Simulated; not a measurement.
Related calculations, starting from WSeS (2H monolayer (Janus)).

The cell holds 3 atoms: 1 W, 1 S and 1 Se. Cell: a = 3.207 Å, b = 3.207 Å, c = 29.700 Å, α = 90.0°, β = 90.0°, γ = 120.0°. Vacuum lies along c.

```xyz
3
Lattice="3.2072 0.0000 0.0000 -1.6036 2.7775 0.0000 0.0000 0.0000 29.7000" Properties=species:S:1:pos:R:3
W     0.0000    1.8517   14.9366
S     1.6036    0.9258   16.4698
Se    1.6036    0.9258   13.2302
```

The structure was relaxed with PBEsol. The runs that relaxed it are not among those shown. Spin-orbit coupling is left out unless a run names it.

G0W0 on PBEsol, 6×6×1 mesh, PAW set soft_1 files, bands and screening cutoff raised together. Program: an electronic-structure code.

| run | 1000 / bands | G0W0 gap (eV) |
| --- | --- | --- |
| 960 bands, 135 eV | 1.042 | 2.534 |
| 530 bands, 90 eV | 1.887 | 2.515 |
| 102 bands, 27 eV | 9.804 | 2.419 |

**Question.** Fit the values against 1000 / bands by a straight line and predict the withheld run, 256 bands, 54 eV (1000 / bands = 3.906). How good is the prediction?

Least squares: the means are x = 4.244 and y = 2.489 eV; Σ(x − x̄)(y − ȳ) = -0.5944 and Σ(x − x̄)² = 46.72, so the slope is -0.01272.

G0W0: 2.543 −0.01272 x eV, with an r.m.s. residual of 0.003 eV. It predicts 2.494 eV; the run gave 2.488 eV, a miss of −0.006 eV, 5 % of the range of the series. The prediction is good.

With all rows in place the slope between neighbours lies between -0.02202 and -0.01165, so the series is no line and its intercept is not to be trusted; the two rows nearest to it give 2.557 eV.

Limits: not at the basis limit; coarse mesh for a sheet; no spin-orbit coupling.

Measured cost of this study's runs, whether or not they are used above (G0W0, PBEsol, WSeS, 3 atoms, k-mesh 6×6×1, cutoff 420 eV, contour deformation), all on 8 threads of AMD EPYC 9B14 (Zen 4), shared host:

| empty bands | screening cutoff | wall time |
| --- | --- | --- |
| 512 | 90 eV | 1.9 min |
| 238 | 54 eV | 27 s |
| 84 | 27 eV | 8.6 s |
| 942 | 135 eV | 8.1 min |

[Paths, hosts, dates, memory and timing lines, banners, echoed tables and standing remarks are left out of the program output.]

[Logs are printed without paths, hosts, clocks, repeated set-up lines and the standing remarks that a program may print on its own settings, such as how far it seeks lower states.]

[Runs of the session that timed out or met a known fault of the program may be left out.]

[Cells called generated may have been cut or substituted from an entry of the Crystallography Open Database or the Materials Project.]

[Hosts, paths, dates, database ids (printed as entryN), source tags and the programs' standing remarks are cut or masked in the printed files.]
